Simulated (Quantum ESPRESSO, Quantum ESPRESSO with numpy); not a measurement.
# What limits the mobility in SnI2 (invented, fluorite type), part 2 of 2

Aim: how strongly do carriers in SnI2 (invented, fluorite type) couple to the lattice, and what mobility can be expected? The cell was relaxed beforehand at this level; its volume lies 5.0 % over that of the starting entry.

Quantum ESPRESSO 7.5; DFT PBEsol, scalar-relativistic, plane waves, PseudoDojo norm-conserving pseudopotentials.

So far. Step 5 (Zone-centre phonons and dielectric response): The ε∞ is isotropic, 8.86. Mean Born charge (rows field, columns displacement), before the sum rule: Sn1 4.45, I2 -2.23 e. Step 6 (Modes, infrared intensities and the static constant): The highest mode in this list at Γ, 89.7 cm⁻¹, is mostly motion of I (100 % of the kinetic energy). The infrared spectrum is led by the line at 40 cm⁻¹ (T_1u G_15 G_4- I).

### 7. Zone-centre modes with the field of longitudinal waves

dynmat.in reads:

```
&INPUT
  fildyn = 'g.dyn'
  asr    = 'simple'
  fileig = 'dynmat.eig'
  q(1)   = 1.0
  q(2)   = 0.0
  q(3)   = 0.0
/
```

On the command line:

```console
$ dynmat.x -in dynmat.in > dynmat.out
```

Output:

```text
[banner, memory and clock lines left out]
Program DYNMAT v.7.5

     Reading Dynamical Matrix from file g.dyn
     ...Force constants read
     ...epsilon and Z* read

     Polarizability (A^3 units)
     multiply by 0.276163 for Clausius-Mossotti correction
        71.142267    0.000000    0.000000
         0.000000   71.142267    0.000000
        -0.000000    0.000000   71.142267

     IR activities are in (D/A)^2/amu units

# mode   [cm-1]    [THz]      IR
    1     -0.00   -0.0000    0.0000
    2     -0.00   -0.0000    0.0000
    3      0.00    0.0000    0.0000
[...]
freq (    7) =       2.689947 [THz] =      89.726965 [cm-1]
 ( -0.000000   0.000000     0.000000   0.000000     0.000000   0.000000   )
 ( -0.700180   0.000000    -0.096531   0.000000     0.020739   0.000000   )
 (  0.700180   0.000000     0.096531   0.000000    -0.020739   0.000000   )
     freq (    8) =       2.689947 [THz] =      89.726965 [cm-1]
[...]
freq (    9) =       3.487464 [THz] =     116.329267 [cm-1]
[...]
( -0.390099   0.000000    -0.000000   0.000000     0.000000   0.000000   )
 ( -0.390099   0.000000     0.000000   0.000000     0.000000   0.000000   )
 **************************************************************************
```

Elapsed: 0.46 s, on 1 thread of Arm Neoverse V1, shared host; peak memory 0.22 GiB.

### 8. Models fed with these numbers

The masses and dielectric data now enter closed formulas: Feynman's polaron for polar coupling, and, with the potentials and the stiffness, relaxation times for acoustic, polar and impurity scattering.

This step: DFT PBEsol, scalar-relativistic, plane waves, PseudoDojo norm-conserving pseudopotentials (Quantum ESPRESSO with numpy post-processing).

Numbers from this step:

```yaml
electron_hydrogenic_level: 0.755 meV, effective-mass donor or acceptor, conductivity mass and static constant
electron_bohr_radius: 125 Å
hole_hydrogenic_level: 1.54 meV, effective-mass donor or acceptor, conductivity mass and static constant
hole_bohr_radius: 61 Å
wannier_exciton_binding: 37.8, 0.507 meV, with eps_inf and with eps_static
```

Parabolic valleys; elastic rates added, polar scattering with in-scattering (Rode's ladder). Electrons at 300 K, model:

```csv
n = N_ionised (cm^-3),mobility (cm²/Vs),|S| (uV/K),conductivity (S/cm),power factor (uW/cm K²)
1.00e15,75.1,1135,0.012,0.0155
1.00e16,75.1,936,0.12,0.106
1.00e17,75.1,738,1.2,0.655
1.00e18,74.9,540,12,3.51
1.00e19,75.5,345,121,14.4
1.00e20,88.6,162,1420,37.5
```

Isotropic Froehlich model, one effective LO mode; binding, v, w, mass and radius near 0 K, while the mobility takes v and w at 300 K. Polarons, by row:

```csv
carrier,Froehlich alpha,alpha hw (meV),Feynman binding energy (meV),v,w,model mass v²/w² (band masses),radius (Å),Hellwarth mobility at 300 K (cm²/Vs)
electron,1.85,26.7,27.5,3.18,2.69,1.39,49.3,55.8
hole,3.34,48.2,50.9,3.46,2.44,2.01,19.6,11.9
```

300 K, model. Mobility, electron, mobility against carriers:

```csv
carriers (cm^-3),"mobility, electron, mobility (cm²/Vs)"
1.0e15,75.1
1.0e16,75.1
1.0e17,75.1
1.0e18,74.9
1.0e19,75.5
1.0e20,88.6
```

Models at n = N_ionised = 1e16 cm^-3; no intervalley or optical deformation scattering. Table of electron mobility by temperature; values in cm²/Vs:

```csv
temperature (K),Hellwarth polaron,acoustic,polar optical,impurity,total
100,130,28200,271,4.9e5,267
150,87,15400,140,8.1e5,139
200,70.6,9980,103,1.2e6,102
300,55.8,5430,76.5,2.0e6,75.1
400,48.2,3530,64.8,2.8e6,63.2
500,43.4,2530,57.6,3.8e6,55.8
700,37.2,1520,48.7,5.9e6,46.5
```

Models at n = N_ionised = 1e16 cm^-3; no intervalley or optical deformation scattering. The hole mobility, Hellwarth polaron by temperature:

```csv
temperature (K),"hole mobility, Hellwarth polaron (cm²/Vs)"
100,24.1
150,16.9
200,14.3
300,11.9
400,10.6
500,9.8
700,8.67
```

Formulas: α = (e²/4πε₀ħ)(1/ε∞ − 1/ε₀)√(m/2ħω) with the density-of-states mass of one valley; Feynman's variational v and w at temperature (Ōsaka), with Hellwarth's mobility on the conductivity mass; acoustic rate ∝ D² kT g(E)/C; Brooks–Herring impurities; elastic rates added at each energy, and the polar term solved with its in-scattering on Rode's ladder of energies E ± ħω; hydrogenic level 13.6 eV · m/ε₀² on the conductivity mass. The relaxation-time rows were computed again from the same inputs, since a first pass had left out the in-scattering and read low.

The models took:

| Quantity | Value |
| --- | --- |
| masses from | DFT PBEsol, scalar-relativistic, plane waves, PseudoDojo norm-conserving pseudopotentials  |
| coupling from | DFT PBEsol, scalar-relativistic, plane waves, PseudoDojo norm-conserving pseudopotentials  |
| ε∞ | 8.863  |
| ε static | 76.6  |
| LO energy | 14.42 meV, effective (Hellwarth-Biaggio B) |
| longitudinal modulus | 46.8 GPa |
| potential reference | deepest semicore band  |
| electron DOS mass | 0.365 m_e, one valley and band |
| electron conductivity mass | 0.325 m_e |
| electron valleys or bands | 6  |
| electron deformation potential | 2.71 eV (0.5 at least) |
| hole DOS mass | 1.19 m_e, one valley and band |
| hole conductivity mass | 0.665 m_e |
| hole valleys or bands | 3  |

### 9. Results

```
electron polaron                           : α = 1.85, binding 27.5 meV, Hellwarth mobility (polar modes) 55.8 cm²/Vs at 300 K
hole polaron                               : α = 3.34, binding 50.9 meV, Hellwarth mobility (polar modes) 11.9 cm²/Vs at 300 K
electron mobility, model, 300 K, 1e17 cm⁻³ : 75.1 cm²/Vs
electron hydrogenic level                  : 0.755 meV, effective-mass donor or acceptor, conductivity mass and static constant
electron bohr radius                       : 125 Å
hole hydrogenic level                      : 1.54 meV, effective-mass donor or acceptor, conductivity mass and static constant
hole bohr radius                           : 61 Å
Wannier exciton binding                    : 37.8, 0.507 meV, with eps_inf and with eps_static
```

The relaxation-time mobilities include in-scattering, computed again from the inputs after a first pass without it. Both carriers couple with intermediate strength, and form large polarons of raised mass. No relaxation-time mobility is given for the hole: its polar coupling is too strong for a scattering picture. The continuum model cannot tell whether a carrier traps itself on a few atoms, as holes do in many halides and oxides. Two models stand side by side: the polaron model dresses the carrier and counts polar modes alone, while the relaxation-time model keeps the bare mass and adds acoustic and impurity scattering, so their mobilities need not agree. Hellwarth's formula also reads low where kT is well under the phonon energy, by about 3kT/2ħω. For electrons at 300 K and 1e16 cm⁻³ the polar optical scattering limits the model's mobility. These are closed-form models on parabolic, isotropic bands, good for trends. They leave out intervalley, optical deformation and piezoelectric scattering, so where polar coupling is weak the mobilities can be several times too high, for holes up to ten times. Semilocal functionals usually give gaps that are too small, and light masses that are too light along with them. Spin–orbit coupling is left out, which can shift and split bands of the heavier elements. The structure was built on a prototype and is not known to exist; its stability against other structures was not tested.

[Launcher and loader lines and one remark on files are left out of these logs.]

[Logs are printed without paths, hosts, clocks, repeated set-up lines and the standing remarks that a program may print on its own settings, such as how far it seeks lower states.]

[Hosts, paths, dates, database ids (printed as entryN), source tags and the programs' standing remarks are cut or masked in the printed files.]
